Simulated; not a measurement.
Records of electronic-structure calculations.

```
(NaCl)1(CaS)3 [001] superlattice, started as rocksalt type: the cell at rest
1.0
     2.77142    2.77142    0.00000
    -2.77142    2.77142    0.00000
     0.00000    0.00000   11.11263
Ca Cl Na S
3 1 1 3
Direct
  0.50000 0.50000 0.25159
  0.00000 0.00000 0.50000
  0.50000 0.50000 0.74841
  0.50000 0.50000 0.00000
  0.00000 0.00000 0.00000
  0.00000 0.00000 0.24879
  0.50000 0.50000 0.50000
  0.00000 0.00000 0.75121
# method: DFT LDA, scalar-relativistic, plane waves, PAW
# program: unnamed code
# settings of one run: cutoff 420 eV, 8×8×2 k-mesh, fixed occupations
# cost: 3 runs, 16 s in all on 8 threads of Arm Neoverse V2, shared host (the runs of this entry)
# notes: The structure was built from a prototype and need not be the compound’s stable phase. The starting cell was built on a prototype and not taken from a measurement, so the phase need not exist.
# space group after relaxation (within 0.01 Å): P4/mmm
# lattice constant a: 3.919 Å
# lattice constant b: 3.919 Å
# lattice constant c: 11.113 Å
# volume per atom: 21.3 Å³
# gap on the k-mesh: 2.22 eV
```

[Logs are printed without paths, hosts, clocks, repeated set-up lines and the standing remarks that a program may print on its own settings, such as how far it seeks lower states.]

[Hosts, paths, dates, database ids (printed as entryN), source tags and the programs' standing remarks are cut or masked in the printed files.]
